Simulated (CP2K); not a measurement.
## NEXAFS of maleic anhydride from linear-response TDDFT

Wanted: line positions and strengths at the O K edge of maleic anhydride.

Calculated with CP2K 2026.2; linear-response TDDFT with core-valence separation, all-electron GAPW.

### 1. Set-up

Bond lengths: O1–C2 1.216 Å, C2–O3 1.348 Å, O3–C4 1.348 Å, C4–O5 1.216 Å, C4–C6 1.455 Å, C2–C7 1.455 Å, C6–C7 1.326 Å, C6–H8 1.075 Å, C7–H9 1.075 Å. Angles: O1–C2–O3 127.0°, O1–C2–C7 125.0°, O3–C2–C7 108.0°, C2–O3–C4 109.1°, O3–C4–O5 127.0°, O3–C4–C6 108.0°, O5–C4–C6 125.0°, C4–C6–C7 107.4°, C4–C6–H8 123.7°, C7–C6–H8 128.9°, C2–C7–C6 107.4°, C2–C7–H9 123.7°, C6–C7–H9 128.9°.

### 2. Relaxing the start structure

The start structure is a rough guess, built from the bonding pattern.

run.inp

```
&GLOBAL
  PROJECT mol
  RUN_TYPE GEO_OPT
  PRINT_LEVEL LOW
  PREFERRED_DIAG_LIBRARY SCALAPACK
&END GLOBAL
&MOTION
  &GEO_OPT
    OPTIMIZER BFGS
    MAX_ITER 60
    MAX_FORCE 6.0E-4
    MAX_DR 6.0E-3
    RMS_DR 3.0E-3
  &END GEO_OPT
&END MOTION
&FORCE_EVAL
  &DFT
    BASIS_SET_FILE_NAME BASIS_MOLOPT_UZH
    POTENTIAL_FILE_NAME POTENTIAL_UZH
    CHARGE 0
    &MGRID
      CUTOFF 320
      REL_CUTOFF 40
    &END MGRID
    &SCF
      EPS_SCF 1.0E-6
      MAX_SCF 60
    &END SCF
    &XC
      &XC_FUNCTIONAL PBE
      &END XC_FUNCTIONAL
    &END XC
  &END DFT
  &SUBSYS
    &CELL
      ABC 12 12 12
      PERIODIC XYZ
    &END CELL
    &TOPOLOGY
      &CENTER_COORDINATES
      &END CENTER_COORDINATES
    &END TOPOLOGY
    &COORD
      O     2.442800    0.305400    0.195300
      C     1.229400    0.286800    0.122300
      O     0.392800    1.334400    0.263300
      C    -0.877500    0.908700    0.113600
      O    -1.886800    1.583500    0.177400
      C    -0.845300   -0.522800   -0.142800
      C     0.426900   -0.898400   -0.137600
      H    -1.725400   -1.119700   -0.301000
      H     0.843000   -1.877900   -0.290400
    &END COORD
    &KIND O
      BASIS_SET TZV2P-MOLOPT-PBE-GTH-q6
      POTENTIAL GTH-PBE-q6
    &END KIND
    &KIND C
      BASIS_SET TZV2P-MOLOPT-PBE-GTH-q4
      POTENTIAL GTH-PBE-q4
    &END KIND
    &KIND H
      BASIS_SET TZV2P-MOLOPT-PBE-GTH-q1
      POTENTIAL GTH-PBE-q1
    &END KIND
  &END SUBSYS
&END FORCE_EVAL
```

Launch:

```
> OMP_NUM_THREADS=4 cp2k.psmp -i run.inp -o run.out
```

Numbers of over 12 decimals in the logs are rounded to 6 here.

Log:

```text
 [... set-up and first SCF ...]
    22 DIIS/Diag.  0.44E-06    0.8     0.00000031       -71.9834365999 -1.34E-12
  *** SCF run converged in    22 steps ***
  Electronic density on regular grids:        -35.9999999657        0.0000000343
  Core density on regular grids:               35.9999999982       -0.0000000018
  Total charge density on r-space grids:        0.0000000325
  Total charge density g-space grids:           0.0000000325
  Overlap energy of the core charge distribution:               2.92262e-06
[...]
Total charge density on r-space grids:        0.0000001019
  Total charge density g-space grids:           0.0000001019
  Overlap energy of the core charge distribution:               2.53294e-06
  Self energy of the core charge distribution:               -180.764476
  Core Hamiltonian energy:                                     52.967918
  Hartree energy:                                              73.874078
  Exchange-correlation energy:                                -18.071141
  Total energy:                                               -71.993619
 ENERGY| Total FORCE_EVAL ( QS ) energy [hartree]            -71.993619
```

Elapsed: 3.5 min, on 4 threads of Arm Neoverse V1, shared host; peak memory 1.1 GiB.

The optimisation converged. Bond lengths (Å): O1–C2 1.207, C2–O3 1.417, C2–C7 1.486, O3–C4 1.420, C4–O5 1.207, C4–C6 1.487, C6–C7 1.340, C–H 1.086.

### 3. O K edge, PBEh(45%), aug-cc-pVDZ

One atom of each bonding pattern is excited: O1 (bonded to C), counted 2 times and O3 (bonded to 2 C).

run.inp

```
&GLOBAL
  PROJECT mol
  RUN_TYPE ENERGY
  PRINT_LEVEL LOW
  PREFERRED_DIAG_LIBRARY SCALAPACK
&END GLOBAL
&FORCE_EVAL
  &DFT
    BASIS_SET_FILE_NAME EMSL_BASIS_SETS
    POTENTIAL_FILE_NAME POTENTIAL
    AUTO_BASIS RI_XAS MEDIUM
    CHARGE 0
    &MGRID
      CUTOFF 300
      REL_CUTOFF 50
      NGRIDS 5
    &END MGRID
    &QS
      METHOD GAPW
    &END QS
    &POISSON
      PERIODIC NONE
      PSOLVER WAVELET
    &END POISSON
    &SCF
      SCF_GUESS ATOMIC
      EPS_SCF 1.0E-07
      MAX_SCF 60
    &END SCF
    &XC
      &XC_FUNCTIONAL
        &HYB_GGA_XC_PBEH
          _BETA 0.45
        &END HYB_GGA_XC_PBEH
      &END XC_FUNCTIONAL
      &HF
        FRACTION 0.45
        &MEMORY
          MAX_MEMORY 6000
        &END MEMORY
      &END HF
    &END XC
    &XAS_TDP
      &DONOR_STATES
        DEFINE_EXCITED BY_INDEX
        ATOM_LIST 1 3
        STATE_TYPES 1s 1s
        N_SEARCH 7
        LOCALIZE
      &END DONOR_STATES
      TAMM_DANCOFF T
      N_EXCITED 30
      GRID O 150 200
      &KERNEL
        RI_REGION 3
        &XC_FUNCTIONAL
          &HYB_GGA_XC_PBEH
            _BETA 0.45
          &END HYB_GGA_XC_PBEH
        &END XC_FUNCTIONAL
        &EXACT_EXCHANGE
          FRACTION 0.45
        &END EXACT_EXCHANGE
      &END KERNEL
    &END XAS_TDP
    &LOCALIZE
    &END LOCALIZE
  &END DFT
  &SUBSYS
    &CELL
      ABC 13 13 13
      PERIODIC NONE
    &END CELL
    &TOPOLOGY
      &CENTER_COORDINATES
      &END CENTER_COORDINATES
    &END TOPOLOGY
    &COORD
      O     2.472128    0.321985    0.198534
      C     1.269748    0.250444    0.119402
      O     0.423285    1.375241    0.284035
      C    -0.911846    0.920329    0.119714
      O    -1.868291    1.653120    0.198919
      C    -0.866480   -0.541496   -0.150527
      C     0.414342   -0.934341   -0.150755
      H    -1.769798   -1.123202   -0.309661
      H     0.836912   -1.922079   -0.309661
    &END COORD
    &KIND O
      BASIS_SET aug-cc-pVDZ
      POTENTIAL ALL
    &END KIND
    &KIND C
      BASIS_SET aug-cc-pVDZ
      POTENTIAL ALL
    &END KIND
    &KIND H
      BASIS_SET aug-cc-pVDZ
      POTENTIAL ALL
    &END KIND
  &END SUBSYS
&END FORCE_EVAL
```

Log:

```text
[banner, memory and clock lines left out]
 [... set-up lines ...]
 [... banner ...]
 TOTAL NUMBERS AND MAXIMUM NUMBERS
  Total number of            - Atomic kinds:                                   3
                             - Atoms:                                          9
                             - Shell sets:                                    66
                             - Shells:                                        73
                             - Primitive Cartesian functions:                133
                             - Cartesian basis functions:                    193
                             - Spherical basis functions:                    179
  Maximum angular momentum of the orbital basis functions:                     2
 SCF PARAMETERS         Density guess:                                    ATOMIC
                        max_scf:                                              60
                        max_scf_history:                                       0
                        max_diis:                                              4
                        eps_scf:                                        1.00E-07
                        eps_scf_history:                                0.00E+00
                        eps_diis:                                       1.00E-01
                        eps_eigval:                                     1.00E-05
                        level_shift [a.u.]:                             0.000000
                        Mixing method:                           DIRECT_P_MIXING
                        No outer SCF
 Extrapolation method: initial_guess
 Number of electrons:                                                         50
 Number of occupied orbitals:                                                 25
 Number of molecular orbitals:                                                25
 Number of orbital functions:                                                179
 Number of independent orbital functions:                                    179
 SCF WAVEFUNCTION OPTIMIZATION
  Step     Update method      Time    Convergence         Total energy    Change
     1 P_Mix/Diag. 0.40E+00    8.1     1.02827920      -380.7572897324 -3.81E+02
     2 P_Mix/Diag. 0.40E+00    1.9     0.56524717      -379.8103238299  9.47E-01
     3 P_Mix/Diag. 0.40E+00    1.9     0.29621140      -379.3795546194  4.31E-01
     4 P_Mix/Diag. 0.40E+00    1.9     0.15746514      -379.1723120054  2.07E-01
     5 P_Mix/Diag. 0.40E+00    1.9     0.08743233      -379.0670005275  1.05E-01
     6 DIIS/Diag.  0.51E-02    2.0     0.07563058      -379.0109021870  5.61E-02
     7 DIIS/Diag.  0.19E-02    1.9     0.00166857      -378.9374404468  7.35E-02
     8 DIIS/Diag.  0.97E-03    2.0     0.00212799      -378.9374478348 -7.39E-06
     9 DIIS/Diag.  0.11E-02    2.0     0.00094744      -378.9374488800 -1.05E-06
    10 DIIS/Diag.  0.29E-03    2.0     0.00037250      -378.9374495884 -7.08E-07
    11 DIIS/Diag.  0.57E-04    1.9     0.00004046      -378.9374497013 -1.13E-07
    12 DIIS/Diag.  0.25E-04    1.9     0.00001201      -378.9374497046 -3.34E-09
    13 DIIS/Diag.  0.20E-04    2.0     0.00000689      -378.9374497047 -1.20E-10
    14 DIIS/Diag.  0.19E-05    2.0     0.00000164      -378.9374497049 -1.61E-10
    15 DIIS/Diag.  0.79E-06    2.0     0.00000046      -378.9374497049 -3.30E-12
    16 DIIS/Diag.  0.37E-06    2.0     0.00000031      -378.9374497049 -5.68E-14
    17 DIIS/Diag.  0.21E-06    2.0     0.00000011      -378.9374497049 -5.68E-13
    18 DIIS/Diag.  0.85E-07    2.0     0.00000002      -378.9374497049 -2.27E-13
  *** SCF run converged in    18 steps ***
  Electronic density on regular grids:        -37.0510819857       12.9489180143
  Core density on regular grids:               50.0000000000        0.0000000000
  Hard and soft densities (Lebedev):         -238.1265804729     -225.1776617173
  Total Rho_soft + Rho1_hard - Rho1_soft      -50.0000007413
  Total charge density (r-space):              -0.0000007413
  Total Rho_soft + Rho0_soft (g-space):        -0.0000008286
  Overlap energy of the core charge distribution:               1.04097e-05
  Self energy of the core charge distribution:               -338.002295
  Core Hamiltonian energy:                                    -48.219437
  Hartree energy:                                             112.326353
  Exchange-correlation energy:                                -11.065486
  Hartree-Fock Exchange energy:                               -20.708762
  GAPW| Exc from hard and soft atomic rho1:                   -15.929243
  GAPW| local Eh = 1 center integrals:                        -57.338590
  Total energy:                                              -378.937450
  !===========================================================================!
  !                              XAS TDP                                      !
  !    Starting TDDFPT driven X-rays absorption spectroscopy calculations     !
  !===========================================================================!
  # Create and initialize the XAS_TDP environment
 LOCALIZE| The spread relative to a set of orbitals is computed
 LOCALIZE| Orbitals to be localized: Those with index between          1 and        7
 LOCALIZE| Spread defined by the Berry phase operator
 LOCALIZE| Optimal unitary transformation generated by Jacobi algorithm
  XAS_TDP| Reference calculation: Restricted Closed-Shell Kohn-Sham
  XAS_TDP| Tamm-Dancoff Approximation (TDA): On
  XAS_TDP| Transition Dipole Representation: VELOCITY
  XAS_TDP| EPS_PGF_XAS: 1.0E-05 (= EPS_PGF_ORB)
  XAS_TDP| EPS_FILTER: 1.0E-10
  XAS_TDP| Radial Grid(s) Info: Kind,  na,  nr
                                   O, 150, 200
  XAS_TDP| RI Region's Radius:  3.00 Ang
  XAS_TDP| XC Kernel Functional(s) used for the kernel:
 [... set-up lines ...]
  XAS_TDP| Exact Exchange Kernel: Yes
  EXACT_EXCHANGE| Scale: 0.450
  EXACT_EXCHANGE| Potential : Coulomb
  EXACT_EXCHANGE| EPS_SCREENING: 1.0E-08
  XAS_TDP| Overlap matrix occupation:  1.00
  # Localizing core orbitals for better identification
    Spread Functional     sum_in -w_i ln(|z_in|^2)    sum_in w_i(1-|z_in|^2)
                          sum_in w_i(1-|z_in|^2)/n
    Initial Spread (Berry) :                 3.7593390506        3.6156841274
                                             0.5165263039
    Localization by iterative Jacobi rotation
    Localization  for spin   1 converged in      3 iterations
    Spread Functional     sum_in -w_i ln(|z_in|^2)    sum_in w_i(1-|z_in|^2)
                          sum_in w_i(1-|z_in|^2)/n
    Total Spread (Berry) :                   0.5540641014        0.5535485945
                                             0.0790783706
  # Diagonalize localized MOs wrt the KS matrix in the subspace of each excited
    atom for better donor state identification.
  # Assign the relevant subset of the    7  lowest energy MOs to excited atoms
                    Associated    Associated        Distance to   MO spread (Ang^2)
  Spin  MO index    atom index     atom kind    MO center (Ang)   -w_i ln(|z_ij|^2)
     1         1             3             O          1.159E-04           1.498E-02
     1         3             1             O          1.346E-04           1.498E-02
  # Integrating the xc kernel on the atomic grids ...
      Excited atom, natoms in RI_REGION:
                 1                    5
                 3                    7
  # Computing the RI 3-center Coulomb integrals ...
  # Computing the RI 3-center Exchange integrals for batch    1(/   1) of 2 atoms of kind: O
  # Start of calculations for donor state of type 1s for atom   1 of kind O
    The following localized MO(s) have been associated with the donor state(s)
    based on the overlap with the components of a minimal STO basis:
                                             Spin   MO index     overlap(sum)
                                                1          3          0.99589
    The next best overlap for spin 1 is 0.00000 for MO with index    1
    Mulliken population analysis retricted to the associated MO(s) yields:
                                                  Spin  MO index     charge
                                                     1         3      0.996
    Calculations done:
    First singlet XAS excitation energy (eV):                526.441123
  # Start of calculations for donor state of type 1s for atom   3 of kind O
    The following localized MO(s) have been associated with the donor state(s)
    based on the overlap with the components of a minimal STO basis:
                                             Spin   MO index     overlap(sum)
                                                1          1          0.99617
    The next best overlap for spin 1 is 0.00000 for MO with index    1
    Mulliken population analysis retricted to the associated MO(s) yields:
                                                  Spin  MO index     charge
                                                     1         1      0.996
    Calculations done:
    First singlet XAS excitation energy (eV):                529.715576
  !===========================================================================!
  !     End of TDDFPT driven X-rays absorption spectroscopy calculations      !
  !===========================================================================!
 ENERGY| Total FORCE_EVAL ( QS ) energy [hartree]           -378.937450
```

Elapsed: 49 s, on 4 threads; peak memory 2 GiB.

179 basis functions. The leading line of an atom is its first one with 35 % of the strongest within 2.5 eV of its lowest line over the strength cut. The first lines with a strength over 0.0015, states within 0.01 eV together:

```
                     atom  energy (eV)  states  strength, one atom
O1 (bonded to C), 2 alike       526.44       1              0.0384
                                531.58       1              0.0054
                                533.21       1              0.0041
                                534.06       1              0.0038
                                534.30       1              0.0032
                                535.32       1              0.0016
                                535.47       1              0.0055
       O3 (bonded to 2 C)       531.66       1              0.0255
                                533.19       1              0.0096
                                533.91       1              0.0488
                                534.48       1              0.0036
                                534.80       1              0.0189
                                534.92       1              0.0040
                                535.83       1              0.0027
```

On this uncorrected scale the thresholds (GW2X ionisation energy less its shift, from the run below) lie at O1 534.1 and O3 535.5 eV; lines above them are discretised continuum.

Broadened with Gaussians of full width 0.5 eV, alike atoms added (oscillator strength per eV; rows of zeros left out):

```
E (eV)    sum     O1     O3
525.75  0.001  0.001  0.000
526.00  0.017  0.017  0.000
526.25  0.096  0.096  0.000
526.50  0.138  0.138  0.000
526.75  0.050  0.050  0.000
527.00  0.005  0.005  0.000
531.00  0.001  0.001  0.000
531.25  0.013  0.006  0.007
531.50  0.055  0.019  0.035
531.75  0.059  0.015  0.044
532.00  0.017  0.003  0.014
532.25  0.002  0.001  0.001
532.50  0.001  0.001  0.000
532.75  0.004  0.002  0.002
533.00  0.025  0.013  0.012
533.25  0.037  0.019  0.018
533.50  0.030  0.010  0.020
533.75  0.079  0.011  0.068
534.00  0.106  0.021  0.085
534.25  0.054  0.022  0.032
534.50  0.035  0.012  0.023
534.75  0.051  0.008  0.043
535.00  0.044  0.012  0.032
535.25  0.031  0.024  0.007
535.50  0.034  0.032  0.003
535.75  0.035  0.029  0.006
536.00  0.037  0.031  0.006
536.25  0.021  0.019  0.002
536.50  0.015  0.014  0.001
536.75  0.020  0.018  0.002
537.00  0.028  0.026  0.002
537.25  0.044  0.042  0.002
537.50  0.036  0.035  0.001
537.75  0.022  0.020  0.001
538.00  0.010  0.008  0.003
538.25  0.019  0.014  0.005
538.50  0.039  0.027  0.012
538.75  0.042  0.023  0.019
539.00  0.034  0.021  0.013
```

### 4. GW2X correction, O K edge

Changed: GW2X switched on. The orbitals of the earlier run with this functional and basis are copied in, so most of the SCF is skipped.

run.inp: that of step 3 with these lines changed.

```diff
@@ -25,3 +25,3 @@
     &SCF
-      SCF_GUESS ATOMIC
+      SCF_GUESS RESTART
       EPS_SCF 1.0E-07
@@ -64,2 +64,4 @@
       &END KERNEL
+      &GW2X
+      &END GW2X
     &END XAS_TDP
```

Log:

```text
 [... SCF ...]
 Total energy:                                              -378.937450
 [...]
  # Start of calculations for donor state of type 1s for atom   1 of kind O
    The following localized MO(s) have been associated with the donor state(s)
    based on the overlap with the components of a minimal STO basis:
                                             Spin   MO index     overlap(sum)
                                                1          3          0.99589
    The next best overlap for spin 1 is 0.00000 for MO with index    1
    Mulliken population analysis retricted to the associated MO(s) yields:
                                                  Spin  MO index     charge
                                                     1         3      0.996
    - GW2X correction for donor MO with spin  1 and MO index    3:
                             iteration                convergence (eV)
                                     1                       16.033422
                                     2                        5.472244
                                     3                        0.195553
                                     4                        0.000194
      Final GW2X shift for this donor MO (eV):   4.822482
    Calculations done:
    First singlet XAS excitation energy (eV):                531.263604
    Ionization potentials for XPS (GW2X):                    538.907464
  # Start of calculations for donor state of type 1s for atom   3 of kind O
    The following localized MO(s) have been associated with the donor state(s)
    based on the overlap with the components of a minimal STO basis:
                                             Spin   MO index     overlap(sum)
                                                1          1          0.99617
    The next best overlap for spin 1 is 0.00000 for MO with index    1
    Mulliken population analysis retricted to the associated MO(s) yields:
                                                  Spin  MO index     charge
                                                     1         1      0.996
    - GW2X correction for donor MO with spin  1 and MO index    1:
                             iteration                convergence (eV)
                                     1                       17.248788
                                     2                        4.743583
                                     3                        0.127316
                                     4                        0.000076
      Final GW2X shift for this donor MO (eV):   4.397574
    Calculations done:
    First singlet XAS excitation energy (eV):                534.113152
    Ionization potentials for XPS (GW2X):                    539.884994
  !===========================================================================!
  !     End of TDDFPT driven X-rays absorption spectroscopy calculations      !
  !===========================================================================!
 ENERGY| Total FORCE_EVAL ( QS ) energy [hartree]           -377.253430
```

Elapsed: 18 s, on 4 threads; peak memory 2.1 GiB.

The closing ENERGY line (-377.253 Ha) differs from the SCF total energy (-378.937 Ha); it is printed after the GW2X step and isn't used here.

Against PBEh(45%) in aug-cc-pVDZ, the leading lines move by +4.82 eV (O1, to 531.26) and +4.40 eV (O3, to 536.06).

```
atom  GW2X shift (eV)  core ionisation energy (eV)  leading line (eV)  term value (eV)
  O1             4.82                       538.91             531.26             7.65
  O3             4.40                       539.88             536.06             3.82
```

(Part 1 of 2 ends here.)

[Banner, clock and machine lines of the logs are left out without a mark of their own.]

[Logs are printed without paths, hosts, clocks, repeated set-up lines and the standing remarks that a program may print on its own settings, such as how far it seeks lower states.]

[Hosts, paths, dates, database ids (printed as entryN), source tags and the programs' standing remarks are cut or masked in the printed files.]
